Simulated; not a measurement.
## Sensitivity of the G0W0 gap of InTe (GaSe-type monolayer)

A base run on InTe (GaSe-type monolayer), then changed inputs.

Calculated with an electronic-structure code; G0W0 on PBE, plane waves, PAW; PAW set soft_1.

## (1) The starting structure

The cell holds 4 atoms: 2 In and 2 Te. Cell: a = 4.388 Å, b = 4.388 Å, c = 34.400 Å, α = 90.0°, β = 90.0°, γ = 120.0°. Vacuum lies along c.

The structure was relaxed with PBE. The runs that relaxed it are not among those shown. Spin-orbit coupling is left out unless a step names it. The Coulomb interaction is cut off across the vacuum.

## (2) The base run: 6×6×1 mesh, 698 empty bands, screening to 66 eV, PAW set soft_1 files

Now the one-shot GW correction: screening in the RPA, then the self-energy of the levels asked for. This step takes PAW set soft_1 files.

Contents of input.yaml:

```yaml
crystal:
  lattice:
    - [4.387624837, 0.0, 0.0]
    - [-2.1938124185, 3.7997945711, 0.0]
    - [0.0, 0.0, 34.4]
  atoms:
    - { symbol: In, position: [0.3333333333, 0.6666666667, 0.541019175] }
    - { symbol: In, position: [0.3333333333, 0.6666666667, 0.458980825] }
    - { symbol: Te, position: [0.6666666667, 0.3333333333, 0.5811509053] }
    - { symbol: Te, position: [0.6666666667, 0.3333333333, 0.4188490947] }
  periodic: [true, true, false]
kpoints:
  mp_grid: { grid: [6, 6, 1] }
hamiltonian:
  xc: pbe
  pseudopotentials: { kind: paw, paw: { folder: soft_1 } }
scf:
  occupations: { method: fixed }
gw:
  n_empty_bands: 698
  ecut_chi: 66.0
  qp_bands: [v2, c2]
  qp_kpoints: band_edges
  screening: { model: contour_deformation }
```

On the command line:

```console
$ dft run input.yaml --threads 3 --pin off --max-ram 92160MiB --backend cuda --events-out ev --progress --plain --runs-dir out --devices 1 --max-vram 13GiB
```

Numbers of over 12 decimals in the logs are rounded to 6 here.

The log of the run:

```text
GPUs: using 1 of 1 available (devices: 1).
Engine: dft, x86_64-unknown-linux-gnu
Pseudopotentials: kind: paw
Pseudopotential: In, paw, valence charge 13, recommended cutoff 420 eV (normal), soft_1/In.paw
Pseudopotential: Te, paw, valence charge 16, recommended cutoff 420 eV (normal), soft_1/Te.paw
Functional definition: PBE
  parameter kappa = 0.804
  parameter beta = 0.066725
  exchange = pbe_x(kappa = kappa, mu = beta*pi^2/3)
  correlation = pbe_c(beta = beta)
device memory: the entry about to start is reckoned to put 4.4 GiB on a device that reports 35.3 GiB free (of which the cap on the GPU budget leaves the run 13.0 GiB)
GPU FFT provider: cuFFT
GPU libraries: cuBLAS 13.8.2, cuFFT 12.4.0, cuSOLVER 12.3.4
Crystal: 4 atoms, lattice volume = 573.519 Å³
Basis set: ecut = 420 eV, 11293 PW (Γ)
Bands: 35, of which v1, the nominal top of the filled ones, is band 29 counted from 1 (28 counted from 0)
Symmetry: 12 space group operations
Space group: P-6m2 (ITA 187), of the structure as read, at distance tolerance 8.3e-5 Å
k-points: 7 of 36 (time reversal used)
Non-local potential: In, projectors of the file, l = 0: 2, l = 1: 2, l = 2: 2, l = 3: 1
Non-local potential: Te, projectors of the file, l = 0: 2, l = 1: 2, l = 2: 2, l = 3: 1
PAW form: soft (Blöchl's): semilocal exchange-correlation on the pseudo side does not see the compensation charge
PAW one-centre angular grid: In, 590 points (default); XC on 64 Gauss nodes
PAW one-centre angular grid: Te, 590 points (default); XC on 64 Gauss nodes
Initial density: superposition of atomic densities (neutral atoms: chi_scale 0, normalization atom)
Initial wavefunctions: pseudopotential atomic-orbital guess
GPU buffer pool allocated for 216000 grid points (all kernels)
GPU transforms: local potential and band sums: pruned to the plane-wave sphere, on 30×30×240
Functional: x = pbe(κ = 0.804, μ = 0.219515), c = pbe(β = 0.066725)
iter 1 solved again at ethr=1.62e-3 eV; its pass at ethr=3.10e-3 eV (dr2=9.38e-1 eV) is discarded
SCF iter   1: F=—  HF=-25157.464381 eV  |F-HF|=—  |Δ(HF+E_count)|=         —  Δρ=1.03e-2  dr2=9.38e-1  ethr=1.62e-3  ⟨swp⟩=1.4  Hψ=1323  notcnv=0  defer=26
preconditioner: auto → Resta (q_TF=auto, 1.862 Å⁻¹)  ε∞=1.6  [insulator: Δε(μ)=1.387 eV  Ē_g=12.830 eV  n_scr=74 (ndim 8)  ℏωp=9.6 eV  f_vac=0.718  ε∞_Penn≈1.6  vacuum switching on, ρ_ref=1.2e-2 e/Å³]
SCF iter   2: F=—  HF=-25157.314182 eV  |F-HF|=—  |Δ(HF+E_count)|=   1.50e-1  Δρ=5.65e-3  dr2=2.94e-1  ethr=1.62e-3  ⟨swp⟩=4.0  Hψ=434  notcnv=0  defer=28
SCF iter   3: F=—  HF=-25157.318515 eV  |F-HF|=—  |Δ(HF+E_count)|=   4.33e-3  Δρ=3.07e-3  dr2=2.12e-1  ethr=5.07e-4  ⟨swp⟩=4.0  Hψ=493  notcnv=0  defer=28
[...]
[... further progress lines ...]
SCF converged after 9 iterations
Free energy (F): -25157.290211 eV
Harris-Foulkes:  -25157.290211 eV  (|F-HF|=3.07e-8)
Internal energy: -25157.290211 eV  (E = F + TS)
E sigma→0 (E₀):  -25157.290211 eV
Fermi energy:    -5.433473 eV
--- Per-component energies (eV) ---
  E_band       = -1385.544811
  E_kinetic    = 778.202106
  E_local      = -114339.014793  (includes V_loc(G=0)·N_el)
  E_nonlocal   = 786.182944
  E_hartree    = 56558.370277
  E_xc         = -528.672975
  E_vxc        = -379.594015  (∫ρ·V_xc dr)
  E_paw        = -17761.913242  (= ΣΔE_a)
  E_vpaw       = -1348.064459  (= ΣTr[D̂ρ^β])
  E_aug_tail   = 0.000497  (compensation charges beyond the density's cutoff)
  E_ewald      = 49349.554976
  E_smearing   = -0.000000  (= −TS)
  E_closure    = -0.000000  (closes the sum)
  Σ components = -25157.290211   (vs F -25157.290211, Δ=0.00e0)
--- Band table (eV; the first three rows and the last of 7) ---
  k-point 0: bands = [... 25 lower, -5.8435, -5.7344, -5.7344, -5.4569, -4.0774, -3.1981, -1.6680 (-1.6680°), -1.6680 (-1.6680°), ... 2 higher]
  k-point 1: bands = [... 25 lower, -6.7290, -6.1619, -6.0151, -5.4335, -3.2797, -2.7545, -1.7343, -1.3533 (-1.3533°), ... 2 higher]
  k-point 2: bands = [... 25 lower, -6.9598, -6.6647, -6.4717, -5.9038, -3.5348, -3.2812, -1.4541, -1.3723, ... 2 higher]
  k-point 6: bands = [... 25 lower, -7.9625, -7.0148, -6.7006, -6.5220, -3.1261, -3.0667, -1.5542, -0.9350, ... 2 higher]
  ° read free of the cell's end (the report's vacuum.weakly_bound_levels)
--- G₀W₀: contour deformation, 6 samples at zero and on the imaginary axis and 2 off it, 36 q-points, 698 empty bands' worth ---
  eigenvalues of the whole cell's RPA ε∞ on this k-mesh (on a slab, of 1 + 4πα/V) = 1.2213, 3.2852, 3.2852; static W/v taken at q = 0 is 0.491679
  bands read: the sum over 727 bands ends inside a degenerate multiplet in 1 slot, whose members it reads at an even weight; the widest, k=0: bands 727 to 728 (counted from 1) at 1/2 each
  gw.qp_kpoints: band_edges: 7 of 7 stored k-points solved, in 1 pass; an edge of the gap read off the rows below is read off those points alone
    ik  band        ε_KS         Σx   Σc(E_QP)       V_xc       Z   E_QP_lin       E_QP  E_QP is
     0    28     -5.7344   -16.0322     1.2159   -14.3066  0.7303    -6.2528    -6.2441  root
     0    29     -5.4569   -13.9961     0.9777   -12.4408  0.7344    -6.0457    -6.0345  root
     0    30     -4.0774    -9.7468    -2.7924   -12.9852  0.7592    -3.6265    -3.6314  root
     0    31     -3.1981    -8.1379    -3.3241   -11.9053  0.7616    -2.7471    -2.7549  root
     1    28     -6.0151   -15.8199     1.3084   -13.9766  0.7267    -6.5602    -6.5499  root
     1    29     -5.4335   -14.3035     0.9981   -12.7269  0.7351    -6.0230    -6.0120  root
     1    30     -3.2797   -10.2823    -3.0461   -13.8503  0.7471    -2.7497    -2.7579  root
     1    31     -2.7545    -7.1725    -3.3779   -10.9306  0.7558    -2.3693    -2.3744  root
[...]
6    28     -6.7006   -13.9420     1.2727   -12.0312  0.7265    -7.3550    -7.3386  root
     6    29     -6.5220   -15.1518     1.7628   -12.7840  0.7014    -7.1453    -7.1269  root
     6    30     -3.1261    -9.7590    -3.2447   -13.5295  0.7454    -2.5916    -2.6004  root
     6    31     -3.0667    -6.1339    -3.0746    -9.4207  0.7586    -2.8533    -2.8546  root
```

Run time: 50 s. Hardware: 1 × NVIDIA H100 80GB HBM3 (shared by 6 runs) with 3 threads of AMD EPYC 7R13 (Zen 3), shared host; peak memory 2.8 GiB.

This step gave:

```yaml
bands_summed: 727
plane_waves_in_the_screening_matrix: 651
q_points_in_the_mesh: 36
g0w0_gap_on_the_mesh: 2.381 eV
k_of_the_valence_top: 0, 0.1667, 0
k_of_the_conduction_bottom: 0, 0, 0
starting_gap_on_the_mesh: 1.356 eV
z_at_the_valence_top: 0.7351
z_at_the_conduction_bottom: 0.7592
least_direct_g0w0_gap_on_the_computed_points: 2.403 eV
```

The gap on the mesh goes from 1.36 eV to 2.38 eV, a correction of +1.02 eV. Between the two edge states, bare exchange in place of the xc potential would open the gap by 4.81 eV, and correlation takes back 3.79 eV.

## (3) Variant: frequency model

input.yaml: that of step 2 with these lines changed.

```diff
@@ -23,2 +23,2 @@
   qp_kpoints: band_edges
-  screening: { model: contour_deformation }
+  screening: { model: godby_needs }
```

The log of the run:

```text
GPUs: using 1 of 1 available (devices: 1).
[...]
GPU FFT provider: cuFFT
GPU libraries: cuBLAS 13.8.2, cuFFT 12.4.0, cuSOLVER 12.3.4
Crystal: 4 atoms, lattice volume = 573.519 Å³
Basis set: ecut = 420 eV, 11293 PW (Γ)
Bands: 35, of which v1, the nominal top of the filled ones, is band 29 counted from 1 (28 counted from 0)
[... 1 set-up line as in the run before ...]
[...]
k-points: 7 of 36 (time reversal used)
[...]
GPU buffer pool allocated for 216000 grid points (all kernels)
[...]
SCF iter   9: F=-25157.290211 eV  HF=-25157.290211 eV  |F-HF|=3.07e-8  |Δ(HF+E_count)|=   1.35e-9  Δρ=3.52e-6  dr2=6.45e-8  ethr=1.72e-10  ⟨swp⟩=21.4  Hψ=1756  notcnv=0
SCF 1 converged in 9 iterations: F = -25157.290211 eV  dr2 = 6.45e-8
[...]
NSCF: frozen V_eff on 7 k-points
[...]
G₀W₀ screening: q 1/7
[... further progress lines ...]
SCF converged after 9 iterations
Free energy (F): -25157.290211 eV
[...]
Internal energy: -25157.290211 eV  (E = F + TS)
E sigma→0 (E₀):  -25157.290211 eV
Fermi energy:    -5.433473 eV
[...]
--- Band table (eV; the first three rows and the last of 7) ---
  k-point 0: bands = [... 25 lower, -5.8435, -5.7344, -5.7344, -5.4569, -4.0774, -3.1981, -1.6680 (-1.6680°), -1.6680 (-1.6680°), ... 2 higher]
  k-point 1: bands = [... 25 lower, -6.7290, -6.1619, -6.0151, -5.4335, -3.2797, -2.7545, -1.7343, -1.3533 (-1.3533°), ... 2 higher]
  k-point 2: bands = [... 25 lower, -6.9598, -6.6647, -6.4717, -5.9038, -3.5348, -3.2812, -1.4541, -1.3723, ... 2 higher]
  k-point 6: bands = [... 25 lower, -7.9625, -7.0148, -6.7006, -6.5220, -3.1261, -3.0667, -1.5542, -0.9350, ... 2 higher]
  ° read free of the cell's end (the report's vacuum.weakly_bound_levels)
--- G₀W₀: ω_p = 24.4361 eV, 36 q-points, 698 empty bands' worth ---
[...]
GN-PPA: 9471066/17638029 pairs with Re ω̃² < 0 across q-mesh
[...]
0    28     -5.7344   -16.0322     1.1802   -14.3066  0.7748    -6.2826    -6.2799  root
     0    29     -5.4569   -13.9961     0.9128   -12.4408  0.7825    -6.1029    -6.0995  root
     0    30     -4.0774    -9.7468    -2.7306   -12.9852  0.7936    -3.5677    -3.5696  root
     0    31     -3.1981    -8.1379    -3.3072   -11.9053  0.7961    -2.7360    -2.7379  root
     1    28     -6.0151   -15.8199     1.2594   -13.9766  0.7739    -6.6022    -6.5989  root
     1    29     -5.4335   -14.3035     0.9310   -12.7269  0.7819    -6.0825    -6.0790  root
     1    30     -3.2797   -10.2823    -2.9666   -13.8503  0.7869    -2.6753    -2.6783  root
     1    31     -2.7545    -7.1725    -3.3736   -10.9306  0.7954    -2.3686    -2.3700  root
[...]
6    28     -6.7006   -13.9420     1.1566   -12.0312  0.7805    -7.4598    -7.4547  root
     6    29     -6.5220   -15.1518     1.6580   -12.7840  0.7672    -7.2371    -7.2317  root
     6    30     -3.1261    -9.7590    -3.1704   -13.5295  0.7874    -2.5229    -2.5260  root
     6    31     -3.0667    -6.1339    -3.1049    -9.4207  0.7999    -2.8846    -2.8850  root
```

The job ended after 51 s (1 × NVIDIA H100 80GB HBM3 (shared by 6 runs) with 3 threads; peak memory 4 GiB; 1.7 min of CPU time).

The G0W0 gap on the mesh is 2.509 eV.

Against the base:

```csv
setting,base,variant
frequency model,contour deformation,plasmon pole
```

```csv
quantity,variant,base
starting gap on the mesh,1.356,1.356
G0W0 gap on the mesh,2.509,2.381
least direct G0W0 gap on the computed points,2.530,2.403
Z at the valence top,0.782,0.735
Z at the conduction bottom,0.794,0.759
```

## (4) Results

```json
{"base": "2.38 eV, 50 s", "frequency model": "2.51 eV, 51 s"}
```

What this shows: Frequency model: the gap moves by +0.13 eV. All runs here use a coarse mesh and modest cutoffs; they test settings and are not final values. The mesh in the plane is coarse for a sheet; gap and any exciton binding can still move on denser ones. The many-body steps are scalar-relativistic: spin-orbit coupling is not in them.

[Paths, hosts, dates, memory and timing lines, banners, echoed tables and standing remarks are left out of the program output.]

[Logs are printed without paths, hosts, clocks, repeated set-up lines and the standing remarks that a program may print on its own settings, such as how far it seeks lower states.]

[Runs of the session that timed out or met a known fault of the program may be left out.]

[Cells called generated may have been cut or substituted from an entry of the Crystallography Open Database or the Materials Project.]

[Hosts, paths, dates, database ids (printed as entryN), source tags and the programs' standing remarks are cut or masked in the printed files.]
